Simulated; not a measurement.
# Stack of VSi2P4 under Y2CF2 MXene, shifted by a third of the diagonal in a perpendicular field, part 2 of 4

Wanted: the out-of-plane response of the stack of VSi2P4 under Y2CF2 MXene, shifted by a third of the diagonal. A positive field points along +c.

Plane-wave DFT, LDA, built-in PAW.

So far. Step 2 (Relaxation): The lattice constant a goes from 3.479 to 3.460 Å.

## 3. Atoms held, field 0, start network

A sawtooth potential applies the field, turning back in the middle of the vacuum. With the dipole correction the typed value is the field outside the slab. The induced dipole is small, so the SCF threshold is tight.

The cell differs from the one that the last finished run ended in (c 63.187 → 34.551 Å).

File input.yaml:

```yaml
crystal:
  lattice:
    - [3.4602927029, 0.0, 0.0]
    - [-1.7301463515, 2.9967013853, 0.0]
    - [0.0, 0.0, 34.5512422004]
  atoms:
    - { symbol: P, position: [0.0, 0.0, 0.2604826752] }
    - { symbol: Si, position: [0.3333333333, 0.6666666667, 0.2897750438] }
    - { symbol: P, position: [0.3333333333, 0.6666666667, 0.3549097446] }
    - { symbol: V, position: [0.0, 0.0, 0.3929420387] }
    - { symbol: P, position: [0.3333333333, 0.6666666667, 0.4310404546] }
    - { symbol: Si, position: [0.3333333333, 0.6666666667, 0.4957788872] }
    - { symbol: P, position: [0.0, 0.0, 0.5252777526] }
    - { symbol: F, position: [0.6666666667, 0.3333333333, 0.5961562898] }
    - { symbol: "Y", position: [0.0, 0.0, 0.626311188] }
    - { symbol: C, position: [0.3333333333, 0.6666666667, 0.6670035634] }
    - { symbol: "Y", position: [0.6666666667, 0.3333333333, 0.7064216372] }
    - { symbol: F, position: [0.0, 0.0, 0.7395173248] }
kpoints:
  mp_grid: { grid: [18, 18, 1] }
  band_path:
    path: [[0, 0, 0], [0.5, 0, 0], [0.33333333, 0.33333333, 0], [0, 0, 0]]
    npoints: 16
hamiltonian:
  xc: lda
scf:
  occupations: { method: fermi_dirac, width: 0.02585 }
  convergence: { dr2_threshold: 1.0e-10 }
efield:
  axis: 3
  dipole_correction: true
  ramp_position: 0.97
  ramp_width: 0.06
  amplitude: 0
output:
  dos: { projected: true, e_range: [-6, 5] }
  bader: true
  write_potential: true
  write_density: true
  volumetric_format: npy
  elf: true
```

The run is started by

```
$ dft run input.yaml --threads 4 --pin off --max-ram 12288MiB --backend cpu --events-out ev --progress --plain --runs-dir out
```

Numbers of over 12 decimals in the logs are rounded to 6 here.

The program printed:

```text
[...]
Crystal: 12 atoms, lattice volume = 358.278 Å³
Basis set: ecut = 420 eV, 6997 PW (Γ)
Bands: 53, of which v1, the nominal top of the filled ones, is band 41 counted from 1 (40 counted from 0)
Symmetry: 6 space group operations
[...]
k-points: 37 of 324 (time reversal used)
[...]
SCF iter   1: F=—  HF=-16312.184915 eV  |F-HF|=—  |Δ(HF+E_count)|=         —  Δρ=2.79e-2  dr2=4.50e1  ethr=1.77e-3  p=0.064 e·Å  D=3.25e-2 V/Å  ΔV_dip=-1.12 eV  dr2_dipole=1.88e1  V_vac-E_F(+/−)=3.90/5.02 eV  ⟨swp⟩=10.7  Hψ=11007  notcnv=0  defer=20
efield: sawtooth ramp at fractional position 0.9700 (set: `efield.ramp_position`, or a place that a band, a saddle search or an elastic batch's reference lends), width 0.0600; the density the first Hamiltonian is built on has a dipole p = 0.064 e·Å; the dipole correction subtracts the counter field D = 3.25e-2 V/Å, which shifts the + side's vacuum level by -1.12 eV against the − side's; the planar-averaged density in the ramp window peaks in size at 1.1e-5 e/Å³
[...]
SCF iter   2: F=—  HF=-16312.671071 eV  |F-HF|=—  |Δ(HF+E_count)|=   4.86e-1  Δρ=3.12e-2  dr2=2.02e1  ethr=1.77e-3  p=0.077 e·Å  D=3.89e-2 V/Å  ΔV_dip=-1.34 eV  dr2_dipole=3.12e0  V_vac-E_F(+/−)=3.23/4.57 eV  ⟨swp⟩=3.8  Hψ=4162  notcnv=1  defer=215
[...]
SCF iter  20: F=-16311.692428 eV  HF=-16311.692428 eV  |F-HF|=5.28e-11  |Δ(HF+E_count)|=  7.86e-10  Δρ=1.01e-7  dr2=4.99e-11  ethr=1.00e-12  p=0.078 e·Å  D=3.94e-2 V/Å  ΔV_dip=-1.36 eV  dr2_dipole=7.05e-12  V_vac-E_F(+/−)=4.34/5.70 eV  ⟨swp⟩=13.4  Hψ=8808  notcnv=0
SCF 1 converged in 20 iterations: F = -16311.692428 eV  dr2 = 4.99e-11
[...]
NSCF: frozen V_eff on 49 k-points
efield: sawtooth ramp at fractional position 0.9700 (kept from the solve that this one continues, or follows in the run), width 0.0600; the density the first Hamiltonian is built on has a dipole p = 0.078 e·Å; the dipole correction subtracts the counter field D = 3.94e-2 V/Å, which shifts the + side's vacuum level by -1.36 eV against the − side's; the planar-averaged density in the ramp window peaks in size at 7.4e-7 e/Å³
[...]
SCF converged after 20 iterations
Free energy (F): -16311.692428 eV
[...]
Internal energy: -16311.682779 eV  (E = F + TS)
E sigma→0 (E₀):  -16311.687603 eV
Entropy (-TS):   -0.009649 eV (-0.804 meV/atom)
Fermi energy:    2.517223 eV
Dipole field:    D = 0.039442 V/Å  (p = 0.078094 e·Å, saw-weighted, corrected)
Work function:   Φ+ = 4.3352 eV   Φ− = 5.6979 eV
Levels:          The Fermi level and band energies are counted from a zero that moves with the ramp; work functions are not
[...]
--- Band table (eV; the first three rows and the last of 37) ---
  k-point 0: bands = [... 37 lower, 2.1114, 2.5799, 2.5799, 2.9505, 5.2238, 5.2238, 5.3775, 5.4876, ... 8 higher]
  k-point 1: bands = [... 37 lower, 2.1034, 2.4706, 2.5620, 2.9606, 5.1010, 5.2993, 5.3489, 5.3899, ... 8 higher]
  k-point 2: bands = [... 37 lower, 2.0262, 2.2146, 2.5160, 2.9280, 4.8271, 5.0330, 5.2229, 5.4206, ... 8 higher]
  k-point 36: bands = [... 37 lower, 1.1876, 1.7398, 1.7754, 2.9097, 3.4241, 4.1766, 4.1949, 4.8621, ... 8 higher]
--- Bader charges: 12 sites ---
  site symbol  charge [e]  shift [e]
     0      P     -1.2838     0.0216
     1     Si      1.6988     0.0305
     2      P     -0.9727     0.0102
     3      V      1.1064     0.0025
     4      P     -0.9800     0.0102
     5     Si      1.7106     0.0289
     6      P     -1.3252     0.0200
     7      F     -0.8309     0.0001
     8      Y      1.8841     0.0002
     9      C     -2.0495     0.0002
    10      Y      1.8633     0.0002
    11      F     -0.8212     0.0001
  estimated error of the sums over rays = 7.6e-4 e
```

Wall time 88 s (4 threads of Arm Neoverse V1, shared host); peak memory 1.3 GiB.

The column dr2 measures how far the density is from self-consistency, as an energy; F and HF (Harris–Foulkes) agree once it is small.

This step gave:

```
energy at zero smearing        : -16311.6876 eV
work function, upper face      : 4.335 eV
work function, lower face      : 5.698 eV
dipole along the normal        : 0.07809 e·Å
step between the vacuum levels : -1.363 eV
```

Running mean over a fixed 2.7 Å (it still follows the layers) of the planar mean; the ramp of the sawtooth is left out. The electron's electrostatic potential energy less the Fermi level by z:

z (Å), electron's electrostatic potential energy less the Fermi level (eV) and a bar from the least value:
```
        4       5.70 ##############################
        5       5.70 ##############################
        6       5.65 ##############################
        7       4.78 ############################
        8      -0.51 #################
        9      -6.35 ####
       10      -6.94 ###
       11      -4.75 ########
       12      -4.30 ########
       13      -7.21 ##
       14      -7.49 ##
       15      -4.72 ########
       16      -4.82 #######
       17      -6.69 ###
       18      -7.24 ##
       19      -2.89 ############
       20      -2.22 #############
       21      -6.78 ###
       22      -8.23 
       23      -7.27 ##
       24      -8.02 
       25      -7.00 ###
       26      -1.67 ##############
       27       3.01 ########################
       28       4.30 ###########################
       29       4.33 ###########################
       30       4.34 ###########################
       31       4.34 ###########################
```

The density of states has structure finer than the step of the table below, so its rows give means over 0.2 eV, whole bins alone (the curve runs from -6 to 1.99 eV). Peaks (eV: height): -5.94: 37.8, -4.62: 9.57, -1.64: 17.7, -1.51: 11.8, -1.09: 15.0, -0.76: 23.3, 1.53: 17.9.

Table of density of states by energy, zero at the Fermi level; means over each step:

energy (eV), density of states (states/eV a cell) and a bar:
```
     -5.8        0.5 #
     -5.6        0.4 #
     -5.4        0.6 ##
     -5.2        1.3 ###
     -5.0        5.6 ##############
     -4.8        2.7 #######
     -4.6        5.0 ############
     -4.4        2.3 ######
     -4.2        1.7 ####
     -4.0        3.4 ########
     -3.8        5.7 ##############
     -3.6        2.5 ######
     -3.4        3.8 #########
     -3.2        3.8 #########
     -3.0        3.2 ########
     -2.8        4.4 ###########
     -2.6        4.7 ###########
     -2.4        5.8 ##############
     -2.2        5.9 ##############
     -2.0        5.3 #############
     -1.8        3.2 ########
     -1.6        9.3 #######################
     -1.4       10.2 #########################
     -1.2        8.5 #####################
     -1.0        9.8 ########################
     -0.8       12.2 ##############################
     -0.6        3.5 #########
     -0.4        3.6 #########
     -0.2        6.1 ###############
      0.0        4.4 ###########
      0.2        1.9 #####
      0.4        1.0 ###
      0.6        0.0 
      0.8        0.0 
      1.0        1.0 ##
      1.2        2.7 #######
      1.4        3.1 ########
      1.6        8.5 #####################
      1.8        5.7 ##############
```

Projected DOS per atom over height of the atomic layer and energy from the Fermi level. Layers: P Si P V P Si P F Y C Y F from below.

Ten even steps from '0' (0.0 states/eV) to '9' (3.3 states/eV), each cell a mean:
```
110511101010
000801101010
000300000000
000000000000
000200000000
000700000200
000300001410
101110002820
304430101510
203540202520
202210100100
312221400000
212121200000
111111200000
111111200000
111111100000
112121100000
001010000000
111021100000
111011100000
000000000000
000000010009
```
Columns: height of the atomic layer (Å) from 9 to 25.6 (not evenly spaced); rows upwards: energy from the Fermi level (eV) from -5.96 to 1.96.

The electronic bands at the labelled points (eV, zero at the Fermi level):

```csv
point,band 37,band 38,band 39,band 40,band 41,band 42,band 43,band 44
Γ,-0.41,-0.41,0.06,0.06,0.43,2.71,2.71,2.86
halfway,-1.05,-1.01,-0.86,-0.13,0.01,1.74,1.81,1.98
M,-1.46,-0.76,-0.71,-0.44,-0.17,1.03,1.27,1.52
halfway,-1.55,-1.00,-0.82,-0.75,0.04,1.16,1.50,1.97
K,-1.37,-1.33,-0.78,-0.74,0.39,0.91,1.66,1.68
halfway,-1.12,-0.98,-0.88,-0.52,-0.05,1.82,1.97,2.31
Γ,-0.41,-0.41,0.06,0.06,0.43,2.71,2.71,2.86
```

ELF in the ca plane at fractional y = 1.000, with atoms of P and V and Y and F within 0.2 Å of it. It is the smooth field of the valence electrons, not physical close to the nuclei.

Ten even steps from '0' (0.00) to '9' (0.95), each cell a mean:
```
67751121003562049961058778511101587786300000
35422442113688789830027886213210157874200000
21136764224788776300101232255311012431000000
53368865444565431001331013676323310000000000
63468865444554310002442014776323310000000000
42257864334677654101220011466312100110000000
22224653114788888610003664134210035653100000
57741221013675369951048888412200378875200000
77761110002551039971168658611101585686310000
```
Columns run along c (16.0 Å, from fractional 0.38 to 0.84 of the cell), rows up along a (3.5 Å). Atoms in or near the plane, at fractional coordinates: V at (0.39, 0.00), P at (0.53, 0.00), Y at (0.63, 0.00), F at (0.74, 0.00).

Valence density in the ca plane at fractional y = 1.000, with atoms of P and V and Y and F within 0.2 Å of it. It is the smooth field of the valence electrons, not physical close to the nuclei.

Ten steps, logarithmic in the rise over the least value, from '0' (0 e/Å³) to '9' (14 e/Å³), each cell a mean:
```
00000000000000000123323321000114798621100012
00000000000000000123333321001122465321110112
00000000000000000011233221111222222222111112
00000000000000000001122221112222211222211112
00000000000000000000112221112222211222211112
00000000000000000001222221111222222222211112
00000000000000000012333221111122343222111112
00000000000000000123333321001113687521100012
00000000000000000133213321000114899731100012
```
Columns run along c (16.0 Å, from fractional 0.04 to 0.51 of the cell), rows up along a (3.5 Å). Atoms in or near the plane, at fractional coordinates: P at (0.26, 0.00), V at (0.39, 0.00).

Electrostatic potential energy in the ca plane at fractional y = 1.000, with atoms of P and V and Y and F within 0.2 Å of it. With pseudopotentials it is smooth inside the atoms' cores, unlike the true potential.

Ten even steps from '0' (-30 eV) to '9' (8 eV), each cell a mean:
```
99999999999999999971000489999984010168999997
99999999999999999985213789999987301479999998
99999999999999999998777788999888767788899888
99999999999999999999987777898778888887888877
99999999999999999999987667888778899877788876
99999999999999999999887778898888888888899877
99999999999999999997546788999987534688999988
99999999999999999973000689999985100279999998
99999999999999999961000489999983021058999997
```
Columns run along c (16.0 Å, from fractional 0.04 to 0.51 of the cell; values clipped at the 3rd and 97th percentile), rows up along a (3.5 Å). Atoms in or near the plane, at fractional coordinates: P at (0.26, 0.00), V at (0.39, 0.00).

The work function of the upper face is 4.34 eV.

## 4. Atoms held, field 0.05 V/Å

input.yaml, as its differences from that of step 3:

```diff
@@ -33,6 +33,4 @@
   ramp_width: 0.06
-  amplitude: 0
+  amplitude: 0.05
 output:
-  dos: { projected: true, e_range: [-6, 5] }
-  bader: true
   write_potential: true
@@ -40,2 +38 @@
   volumetric_format: npy
-  elf: true
```

The program printed:

```text
[...]
Crystal: 12 atoms, lattice volume = 358.278 Å³
Basis set: ecut = 420 eV, 6997 PW (Γ)
Bands: 53, of which v1, the nominal top of the filled ones, is band 41 counted from 1 (40 counted from 0)
Symmetry: 6 space group operations
[...]
k-points: 37 of 324 (time reversal used)
[...]
k-point 0: bands = [... 37 lower, 2.0983, 2.5706, 2.5706, 2.9365, 5.2112, 5.2112, 5.4265, 5.4719, ... 8 higher]
  k-point 1: bands = [... 37 lower, 2.0902, 2.4613, 2.5527, 2.9467, 5.0885, 5.2869, 5.3326, 5.4280, ... 8 higher]
  k-point 2: bands = [... 37 lower, 2.0131, 2.2047, 2.5066, 2.9144, 4.8149, 5.0157, 5.2224, 5.4087, ... 8 higher]
  k-point 36: bands = [... 37 lower, 1.1779, 1.7313, 1.7574, 2.8981, 3.4126, 4.1637, 4.1808, 4.8454, ... 8 higher]
[key lines of the parts left out:]
SCF converged after 21 iterations
Free energy (F): -16311.697594 eV
Fermi energy:    2.506022 eV
Dipole field:    D = 0.064936 V/Å  (p = 0.128571 e·Å, saw-weighted, corrected)
```

The job ended after 67 s (4 threads; peak memory 1.2 GiB; 4.4 min of CPU time).

The dipole is 0.129 e·Å, 0.0505 e·Å from its value without field.

## 5. Atoms held, field -0.05 V/Å

input.yaml, as its differences from that of step 4:

```diff
@@ -33,3 +33,3 @@
   ramp_width: 0.06
-  amplitude: 0.05
+  amplitude: -0.05
 output:
```

The program printed:

```text
[...]
Crystal: 12 atoms, lattice volume = 358.278 Å³
Basis set: ecut = 420 eV, 6997 PW (Γ)
Bands: 53, of which v1, the nominal top of the filled ones, is band 41 counted from 1 (40 counted from 0)
Symmetry: 6 space group operations
[...]
k-points: 37 of 324 (time reversal used)
[...]
k-point 0: bands = [... 37 lower, 2.1244, 2.5890, 2.5890, 2.9645, 5.2363, 5.2363, 5.3253, 5.5021, ... 8 higher]
  k-point 1: bands = [... 37 lower, 2.1164, 2.4796, 2.5711, 2.9744, 5.1133, 5.3115, 5.3457, 5.3651, ... 8 higher]
  k-point 2: bands = [... 37 lower, 2.0391, 2.2244, 2.5252, 2.9414, 4.8392, 5.0502, 5.2212, 5.4324, ... 8 higher]
  k-point 36: bands = [... 37 lower, 1.1972, 1.7481, 1.7933, 2.9212, 3.4355, 4.1894, 4.2088, 4.8787, ... 8 higher]
[key lines of the parts left out:]
SCF converged after 21 iterations
Free energy (F): -16311.689786 eV
Fermi energy:    2.528289 eV
Dipole field:    D = 0.013946 V/Å  (p = 0.027612 e·Å, saw-weighted, corrected)
```

Elapsed: 68 s, on 4 threads; peak memory 1.2 GiB; 4.5 min of CPU time.

The dipole is 0.0276 e·Å, -0.0505 e·Å from its value without field.

## 6. Atoms held, field 0.1 V/Å

input.yaml, as its differences from that of step 5:

```diff
@@ -31,5 +31,5 @@
   dipole_correction: true
-  ramp_position: 0.97
-  ramp_width: 0.06
-  amplitude: -0.05
+  ramp_position: 0.9553
+  ramp_width: 0.0803
+  amplitude: 0.1
 output:
```

The program printed:

```text
[...]
Crystal: 12 atoms, lattice volume = 358.278 Å³
Basis set: ecut = 420 eV, 6997 PW (Γ)
Bands: 53, of which v1, the nominal top of the filled ones, is band 41 counted from 1 (40 counted from 0)
Symmetry: 6 space group operations
[...]
k-points: 37 of 324 (time reversal used)
[...]
k-point 0: bands = [... 37 lower, 2.0866, 2.5627, 2.5627, 2.9238, 5.2000, 5.2000, 5.4576, 5.4576, ... 8 higher]
  k-point 1: bands = [... 37 lower, 2.0783, 2.4534, 2.5448, 2.9341, 5.0773, 5.2758, 5.3176, 5.4601, ... 8 higher]
  k-point 2: bands = [... 37 lower, 2.0013, 2.1962, 2.4986, 2.9022, 4.8040, 4.9997, 5.2218, 5.3982, ... 8 higher]
  k-point 36: bands = [... 37 lower, 1.1695, 1.7242, 1.7408, 2.8878, 3.4025, 4.1521, 4.1680, 4.8300, ... 8 higher]
[key lines of the parts left out:]
SCF converged after 21 iterations
Free energy (F): -16311.705285 eV
Fermi energy:    2.496184 eV
Dipole field:    D = 0.090431 V/Å  (p = 0.179050 e·Å, saw-weighted, corrected)
```

It took 67 s on 4 threads; peak memory 1.2 GiB.

The dipole is 0.179 e·Å, 0.101 e·Å from its value without field.

## 7. Atoms held, field 0.2 V/Å

input.yaml, as its differences from that of step 6:

```diff
@@ -33,3 +33,3 @@
   ramp_width: 0.0803
-  amplitude: 0.1
+  amplitude: 0.2
 output:
```

The program printed:

```text
[...]
Crystal: 12 atoms, lattice volume = 358.278 Å³
Basis set: ecut = 420 eV, 6997 PW (Γ)
Bands: 53, of which v1, the nominal top of the filled ones, is band 41 counted from 1 (40 counted from 0)
Symmetry: 6 space group operations
[...]
k-points: 37 of 324 (time reversal used)
[...]
k-point 0: bands = [... 37 lower, 2.0677, 2.5511, 2.5511, 2.9028, 5.1817, 5.1817, 5.4331, 5.4331, ... 8 higher]
  k-point 1: bands = [... 37 lower, 2.0591, 2.4418, 2.5331, 2.9133, 5.0592, 5.2579, 5.2918, 5.4659, ... 8 higher]
  k-point 2: bands = [... 37 lower, 1.9821, 2.1834, 2.4868, 2.8822, 4.7863, 4.9717, 5.2223, 5.3814, ... 8 higher]
  k-point 36: bands = [... 37 lower, 1.1571, 1.7122, 1.7143, 2.8716, 3.3865, 4.1332, 4.1467, 4.8036, ... 8 higher]
[key lines of the parts left out:]
SCF converged after 22 iterations
Free energy (F): -16311.728239 eV
Fermi energy:    2.480804 eV
Dipole field:    D = 0.141433 V/Å  (p = 0.280033 e·Å, saw-weighted, corrected)
```

It took 68 s on 4 threads; peak memory 1.2 GiB; 4.5 min of CPU time.

The dipole is 0.280 e·Å, 0.202 e·Å from its value without field.

## 8. Atoms held, field 0.3 V/Å

input.yaml, as its differences from that of step 7:

```diff
@@ -31,6 +31,8 @@
   dipole_correction: true
-  ramp_position: 0.9553
-  ramp_width: 0.0803
-  amplitude: 0.2
+  ramp_position: 0.9532
+  ramp_width: 0.0844
+  amplitude: 0.3
 output:
+  dos: { projected: true, e_range: [-6, 5] }
+  bader: true
   write_potential: true
@@ -38 +40,2 @@
   volumetric_format: npy
+  elf: true
```

The program printed:

```text
[...]
Crystal: 12 atoms, lattice volume = 358.278 Å³
Basis set: ecut = 420 eV, 6997 PW (Γ)
Bands: 53, of which v1, the nominal top of the filled ones, is band 41 counted from 1 (40 counted from 0)
Symmetry: 6 space group operations
[...]
k-points: 37 of 324 (time reversal used)
[...]
0      P     -1.3022     0.0217
     1     Si      1.6999     0.0310
     2      P     -0.9716     0.0106
     3      V      1.1057     0.0025
     4      P     -0.9805     0.0101
     5     Si      1.7104     0.0289
     6      P     -1.3243     0.0201
     7      F     -0.8309     0.0001
     8      Y      1.8833     0.0002
     9      C     -2.0455     0.0002
    10      Y      1.8708     0.0002
    11      F     -0.8153     0.0001
  estimated error of the sums over rays = 7.3e-4 e
[key lines of the parts left out:]
SCF converged after 23 iterations
Free energy (F): -16311.761293 eV
Fermi energy:    2.465061 eV
Dipole field:    D = 0.192450 V/Å  (p = 0.381045 e·Å, saw-weighted, corrected)
```

The job ended after 96 s (4 threads; peak memory 1.3 GiB; 6.3 min of CPU time).

The dipole is 0.381 e·Å, 0.303 e·Å from its value without field.

(Continued in part 3 of 4.)

[Logs are printed without paths, hosts, clocks, repeated set-up lines and the standing remarks that a program may print on its own settings, such as how far it seeks lower states.]

[Hosts, paths, dates, database ids (printed as entryN), source tags and the programs' standing remarks are cut or masked in the printed files.]

[Maps of the electrostatic potential energy from the program leave out the sawtooth potential of an applied field or a dipole correction, so their vacuum need not be flat; planar profiles and work functions include it.]

[The density of states shown here was stored with 400 of the rows of the run's finer table, so its peaks can read low, often by over a quarter, or be missed, and its means over a window can be off by a tenth or more.]
